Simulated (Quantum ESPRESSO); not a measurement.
# Strain and the band edges of Rb3TeBr (invented, antiperovskite type)

What does a small strain do to the gap and valleys of Rb3TeBr (invented, antiperovskite type)? The cell was relaxed beforehand at this level; its volume lies 20.5 % under that of the starting entry.

Main program and level: Quantum ESPRESSO 7.5; DFT PBE, scalar-relativistic, plane waves, GBRV ultrasoft pseudopotentials.

This is a report of a sequence of runs, with most program output left out.

## Step 1: The structure

It takes space group Pm-3m (No. 221, cubic). Conventional cell: a = 6.912 Å, b = 6.912 Å, c = 6.912 Å, α = 90.00°, β = 90.00°, γ = 90.00°. Nearest to Br lie 12 Rb at 4.89 Å. Te has 6 Rb at 3.46 Å nearest. Rb has 2 Te at 3.46 Å nearest. Farther neighbours and most contacts between anions are not listed.

## Step 2: Ground state

The self-consistent density of the unstrained cell, on which its band runs build.

scf.in

```
 &control
    calculation='scf',
    prefix='x',
    outdir='./tmp',
    pseudo_dir='./pseudo',
    tprnfor=.true.,
    tstress=.true.,
 /
 &system
    ibrav=0,
    nat=5,
    ntyp=3,
    ecutwfc=40.0,
    ecutrho=240.0,
    occupations='fixed',
    nbnd=22,
 /
 &electrons
    conv_thr=1.0d-12,
    mixing_beta=0.7,
    electron_maxstep=100,
 /
ATOMIC_SPECIES
 Br     79.9040  Br.upf
 Te    127.6000  Te.upf
 Rb     85.4678  Rb.upf
CELL_PARAMETERS angstrom
     6.912070083    0.000000000    0.000000000
     0.000000000    6.912070083    0.000000000
     0.000000000    0.000000000    6.912070083
ATOMIC_POSITIONS crystal
 Br     0.000000000   0.000000000   0.000000000
 Te     0.500000000   0.500000000   0.500000000
 Rb     0.500000000   0.500000000   0.000000000
 Rb     0.500000000   0.000000000   0.500000000
 Rb     0.000000000   0.500000000   0.500000000
K_POINTS automatic
 4 4 4 0 0 0
```

The run is started by

```sh
> OMP_NUM_THREADS=1 mpirun -n 4 pw.x -nk 4 -in scf.in > scf.out
```

Elapsed: 31 s, on 4 MPI ranks of Intel Xeon Platinum 8488C (Sapphire Rapids), shared host; peak memory 0.25 GiB; 2.1 min of CPU time.

Numbers from this step:

```
free energy                  : -3172.9708 eV
energy per atom              : -634.5942 eV
volume per atom              : 66.05 Å³
pressure                     : 0.001 GPa
gap on the ground-state mesh : 1.574 eV
```

At this level the gap is 1.57 eV on the k-mesh of the self-consistent run, which can miss the band edges.

## Step 3: Effective masses

Central differences along 13 directions give the curvature at each extremum. Two step lengths are used, which the caption names.

bands.in

```
 &control
  verbosity = 'high'
    calculation='bands',
    prefix='x',
    outdir='./tmp',
    pseudo_dir='./pseudo',
 /
 &system
  nbnd = 31
    ibrav=0,
    nat=5,
    ntyp=3,
    ecutwfc=40.0,
    ecutrho=240.0,
    occupations='fixed',
 /
 &electrons
  diago_full_acc = .true.
  diago_thr_init = 1.0d-9
    conv_thr=1.0d-12,
    mixing_beta=0.7,
    electron_maxstep=100,
 /
ATOMIC_SPECIES
 Br     79.9040  Br.upf
 Te    127.6000  Te.upf
 Rb     85.4678  Rb.upf
CELL_PARAMETERS angstrom
     6.912070083    0.000000000    0.000000000
     0.000000000    6.912070083    0.000000000
     0.000000000    0.000000000    6.912070083
ATOMIC_POSITIONS crystal
 Br     0.000000000   0.000000000   0.000000000
 Te     0.500000000   0.500000000   0.500000000
 Rb     0.500000000   0.500000000   0.000000000
 Rb     0.500000000   0.000000000   0.500000000
 Rb     0.000000000   0.500000000   0.500000000
K_POINTS crystal
 106
   0.000000000  0.000000000  0.000000000 1
   0.008800721  0.000000000  0.000000000 1
   0.000000000  0.008800721  0.000000000 1
   0.000000000  0.000000000  0.008800721 1
   0.006223049  0.006223049  0.000000000 1
   0.006223049 -0.006223049  0.000000000 1
   0.006223049  0.000000000  0.006223049 1
   0.006223049  0.000000000 -0.006223049 1
      [... 98 more points cut here ...]
```

The run is started by

```sh
> OMP_NUM_THREADS=1 mpirun -n 4 pw.x -nk 4 -in bands.in > bands.out
```

The job ended after 2.3 min (4 MPI ranks; peak memory 0.19 GiB; 9.1 min of CPU time).

Numbers from this step:

```yaml
gap: 1.574 eV
least_direct_gap_at_the_extrema: 1.574 eV
```

Principal masses from central differences at 0.008 and 0.03 1/Å; none where several bands meet, where no mass tensor could be fitted or where the gap at the point is too small for a parabola; 0.04 and 0.08 1/Å away from Γ, extrapolated to zero step, since the plane-wave count jumps with k. Band extrema:

```
      band  point  k1  k2  k3  valleys in the zone  degeneracy  E - E_VBM (eV)  direct gap there (eV)  m1 (m_e)  m2 (m_e)  m3 (m_e)  DOS mass of one valley (m_e)  conductivity mass (m_e)  non-parabolicity (1/eV)
conduction      Γ   0   0   0                    1           1           1.574                  1.574     0.407     0.407     0.407                         0.407                    0.407                        -
   valence      Γ   0   0   0                    1           3               0                  1.574         -         -         -                             -                        -                        -
```

The refined gap is 1.574 eV, within a few meV of the value on the ground-state mesh. The valence top is threefold here, which spin–orbit coupling would split.

## Step 4: Ground state of the strained cell: uniform, +1 %

Uniform scaling of the cell gives the volume potentials and the stiffness against it.

The cell differs from the one that the last finished run ended in (a 6.912 → 6.981 Å, b 6.912 → 6.981 Å, c 6.912 → 6.981 Å).

scf.in: that of step 2 with these lines changed.

```diff
@@ -18,3 +18,3 @@
  &electrons
-    conv_thr=1.0d-12,
+    conv_thr=1.0d-10,
     mixing_beta=0.7,
@@ -27,5 +27,5 @@
 CELL_PARAMETERS angstrom
-     6.912070083    0.000000000    0.000000000
-     0.000000000    6.912070083    0.000000000
-     0.000000000    0.000000000    6.912070083
+     6.981190784    0.000000000    0.000000000
+     0.000000000    6.981190784    0.000000000
+     0.000000000    0.000000000    6.981190784
 ATOMIC_POSITIONS crystal
```

The run is started by

```sh
> OMP_NUM_THREADS=1 mpirun -n 4 pw.x -nk 4 -in scf.in > scf.out
```

Elapsed: 27 s, on 4 MPI ranks; peak memory 0.25 GiB.

The run ends at a pressure of -0.21 GPa.

## Step 5: Strained cell: uniform, +1 %

The levels at the band extrema in this cell.

bands.in

```
 &control
  verbosity = 'high'
    calculation='bands',
    prefix='x',
    outdir='./tmp',
    pseudo_dir='./pseudo',
 /
 &system
  nbnd = 29
    ibrav=0,
    nat=5,
    ntyp=3,
    ecutwfc=40.0,
    ecutrho=240.0,
    occupations='fixed',
 /
 &electrons
  diago_full_acc = .true.
  diago_thr_init = 1.0d-9
    conv_thr=1.0d-10,
    mixing_beta=0.7,
    electron_maxstep=100,
 /
ATOMIC_SPECIES
 Br     79.9040  Br.upf
 Te    127.6000  Te.upf
 Rb     85.4678  Rb.upf
CELL_PARAMETERS angstrom
     6.981190784    0.000000000    0.000000000
     0.000000000    6.981190784    0.000000000
     0.000000000    0.000000000    6.981190784
ATOMIC_POSITIONS crystal
 Br     0.000000000   0.000000000   0.000000000
 Te     0.500000000   0.500000000   0.500000000
 Rb     0.500000000   0.500000000   0.000000000
 Rb     0.500000000   0.000000000   0.500000000
 Rb     0.000000000   0.500000000   0.500000000
K_POINTS crystal
 2
   0.000000000  0.000000000  0.000000000 1
   0.000000000  0.000000000  0.000000000 1
```

The run is started by

```sh
> OMP_NUM_THREADS=1 mpirun -n 4 pw.x -nk 4 -in bands.in > bands.out
```

It took 6 s on 4 MPI ranks; peak memory 0.19 GiB.

From the highest filled level of the list; bands 1 to 20 are filled. Levels at the listed points:

```
k1  k2  k3  band 18 (eV)  band 19 (eV)  band 20 (eV)  band 21 (eV)  band 22 (eV)  band 23 (eV)
 0   0   0             0             0             0         1.582         3.479         3.479
 0   0   0             0             0             0         1.582         3.479         3.479
```

## Step 6: Ground state of the strained cell: uniform, -1 %

The same strain reversed: the difference of the two runs gives the linear term.

The cell differs from the one that the last finished run ended in (a 6.981 → 6.843 Å, b 6.981 → 6.843 Å, c 6.981 → 6.843 Å).

scf.in: that of step 4 with these lines changed.

```diff
@@ -27,5 +27,5 @@
 CELL_PARAMETERS angstrom
-     6.981190784    0.000000000    0.000000000
-     0.000000000    6.981190784    0.000000000
-     0.000000000    0.000000000    6.981190784
+     6.842949382    0.000000000    0.000000000
+     0.000000000    6.842949382    0.000000000
+     0.000000000    0.000000000    6.842949382
 ATOMIC_POSITIONS crystal
```

The run is started by

```sh
> OMP_NUM_THREADS=1 mpirun -n 4 pw.x -nk 4 -in scf.in > scf.out
```

Wall time 23 s (4 MPI ranks); peak memory 0.24 GiB; 93 s of CPU time.

The run ends at a pressure of 0.24 GPa.

## Step 7: Strained cell: uniform, -1 %

bands.in: that of step 5 with these lines changed.

```diff
@@ -28,5 +28,5 @@
 CELL_PARAMETERS angstrom
-     6.981190784    0.000000000    0.000000000
-     0.000000000    6.981190784    0.000000000
-     0.000000000    0.000000000    6.981190784
+     6.842949382    0.000000000    0.000000000
+     0.000000000    6.842949382    0.000000000
+     0.000000000    0.000000000    6.842949382
 ATOMIC_POSITIONS crystal
```

The run is started by

```sh
> OMP_NUM_THREADS=1 mpirun -n 4 pw.x -nk 4 -in bands.in > bands.out
```

Elapsed: 5.6 s, on 4 MPI ranks; peak memory 0.18 GiB.

From the highest filled level of the list; bands 1 to 20 are filled. Levels at the listed points:

```
k1  k2  k3  band 18 (eV)  band 19 (eV)  band 20 (eV)  band 21 (eV)  band 22 (eV)  band 23 (eV)
 0   0   0             0             0             0         1.562         3.471         3.471
 0   0   0             0             0             0         1.562         3.471         3.471
```

## Step 8: Ground state of the strained cell: along z, +1 %

A stretch along z lowers the symmetry: it can split degenerate edges and shift valleys on the z axis against those on x and y.

The cell differs from the one that the last finished run ended in (a 6.843 → 6.912 Å, b 6.843 → 6.912 Å, c 6.843 → 6.981 Å).

scf.in: that of step 6 with these lines changed.

```diff
@@ -27,5 +27,5 @@
 CELL_PARAMETERS angstrom
-     6.842949382    0.000000000    0.000000000
-     0.000000000    6.842949382    0.000000000
-     0.000000000    0.000000000    6.842949382
+     6.912070083    0.000000000    0.000000000
+     0.000000000    6.912070083    0.000000000
+     0.000000000    0.000000000    6.981190784
 ATOMIC_POSITIONS crystal
```

The run is started by

```sh
> OMP_NUM_THREADS=1 mpirun -n 4 pw.x -nk 4 -in scf.in > scf.out
```

Wall time 34 s (4 MPI ranks); peak memory 0.25 GiB; 2.3 min of CPU time.

The run ends at a pressure of -0.07 GPa.

## Step 9: Strained cell: along z, +1 %

bands.in: that of step 7 with these lines changed.

```diff
@@ -28,5 +28,5 @@
 CELL_PARAMETERS angstrom
-     6.842949382    0.000000000    0.000000000
-     0.000000000    6.842949382    0.000000000
-     0.000000000    0.000000000    6.842949382
+     6.912070083    0.000000000    0.000000000
+     0.000000000    6.912070083    0.000000000
+     0.000000000    0.000000000    6.981190784
 ATOMIC_POSITIONS crystal
```

The run is started by

```sh
> OMP_NUM_THREADS=1 mpirun -n 4 pw.x -nk 4 -in bands.in > bands.out
```

The job ended after 6 s (4 MPI ranks; peak memory 0.19 GiB; 23 s of CPU time).

From the highest filled level of the list; bands 1 to 20 are filled. Levels at the listed points:

```
k1  k2  k3  band 18 (eV)  band 19 (eV)  band 20 (eV)  band 21 (eV)  band 22 (eV)  band 23 (eV)
 0   0   0       -0.0294             0             0         1.566         3.447         3.489
 0   0   0       -0.0294             0             0         1.566         3.447         3.489
```

## Step 10: Ground state of the strained cell: along z, -1 %

The opposite sign, so that central differences cancel the even orders.

The cell differs from the one that the last finished run ended in (c 6.981 → 6.843 Å).

scf.in: that of step 8 with these lines changed.

```diff
@@ -29,3 +29,3 @@
      0.000000000    6.912070083    0.000000000
-     0.000000000    0.000000000    6.981190784
+     0.000000000    0.000000000    6.842949382
 ATOMIC_POSITIONS crystal
```

The run is started by

```sh
> OMP_NUM_THREADS=1 mpirun -n 4 pw.x -nk 4 -in scf.in > scf.out
```

Wall time 39 s (4 MPI ranks); peak memory 0.25 GiB; 2.6 min of CPU time.

The run ends at a pressure of 0.08 GPa.

## Step 11: Strained cell: along z, -1 %

bands.in: that of step 9 with these lines changed.

```diff
@@ -30,3 +30,3 @@
      0.000000000    6.912070083    0.000000000
-     0.000000000    0.000000000    6.981190784
+     0.000000000    0.000000000    6.842949382
 ATOMIC_POSITIONS crystal
```

The run is started by

```sh
> OMP_NUM_THREADS=1 mpirun -n 4 pw.x -nk 4 -in bands.in > bands.out
```

Wall time 6.4 s (4 MPI ranks); peak memory 0.19 GiB; 25 s of CPU time.

From the highest filled level of the list; bands 1 to 20 are filled. Levels at the listed points:

```
k1  k2  k3  band 18 (eV)  band 19 (eV)  band 20 (eV)  band 21 (eV)  band 22 (eV)  band 23 (eV)
 0   0   0       -0.0328       -0.0328             0         1.548         3.432         3.475
 0   0   0       -0.0328       -0.0328             0         1.548         3.432         3.475
```

## Step 12: Ground state of the strained cell: shear along [111], +1 %

A shear along [111] gives the trigonal potential and C44.

The cell differs from the one that the last finished run ended in (c 6.843 → 6.913 Å, α 90.0 → 88.8°, β 90.0 → 88.8°, γ 90.0 → 88.8°).

scf.in: that of step 10 with these lines changed.

```diff
@@ -27,5 +27,5 @@
 CELL_PARAMETERS angstrom
-     6.912070083    0.000000000    0.000000000
-     0.000000000    6.912070083    0.000000000
-     0.000000000    0.000000000    6.842949382
+     6.912070083    0.069120701    0.069120701
+     0.069120701    6.912070083    0.069120701
+     0.069120701    0.069120701    6.912070083
 ATOMIC_POSITIONS crystal
```

The run is started by

```sh
> OMP_NUM_THREADS=1 mpirun -n 4 pw.x -nk 4 -in scf.in > scf.out
```

Wall time 33 s (4 MPI ranks); peak memory 0.25 GiB; 2.2 min of CPU time.

The run ends at a pressure of 0.00 GPa.

## Step 13: Strained cell: shear along [111], +1 %

bands.in: that of step 11 with these lines changed.

```diff
@@ -28,5 +28,5 @@
 CELL_PARAMETERS angstrom
-     6.912070083    0.000000000    0.000000000
-     0.000000000    6.912070083    0.000000000
-     0.000000000    0.000000000    6.842949382
+     6.912070083    0.069120701    0.069120701
+     0.069120701    6.912070083    0.069120701
+     0.069120701    0.069120701    6.912070083
 ATOMIC_POSITIONS crystal
```

The run is started by

```sh
> OMP_NUM_THREADS=1 mpirun -n 4 pw.x -nk 4 -in bands.in > bands.out
```

Elapsed: 7.3 s, on 4 MPI ranks; peak memory 0.19 GiB; 28 s of CPU time.

From the highest filled level of the list; bands 1 to 20 are filled. Levels at the listed points:

```
k1  k2  k3  band 18 (eV)  band 19 (eV)  band 20 (eV)  band 21 (eV)  band 22 (eV)  band 23 (eV)
 0   0   0       -0.0138             0             0         1.567         3.472         3.472
 0   0   0       -0.0138             0             0         1.567         3.472         3.472
```

(Continued in part 2 of 2.)

[Launcher and loader lines and one remark on files are left out of these logs.]

[Logs are printed without paths, hosts, clocks, repeated set-up lines and the standing remarks that a program may print on its own settings, such as how far it seeks lower states.]

[Hosts, paths, dates, database ids (printed as entryN), source tags and the programs' standing remarks are cut or masked in the printed files.]
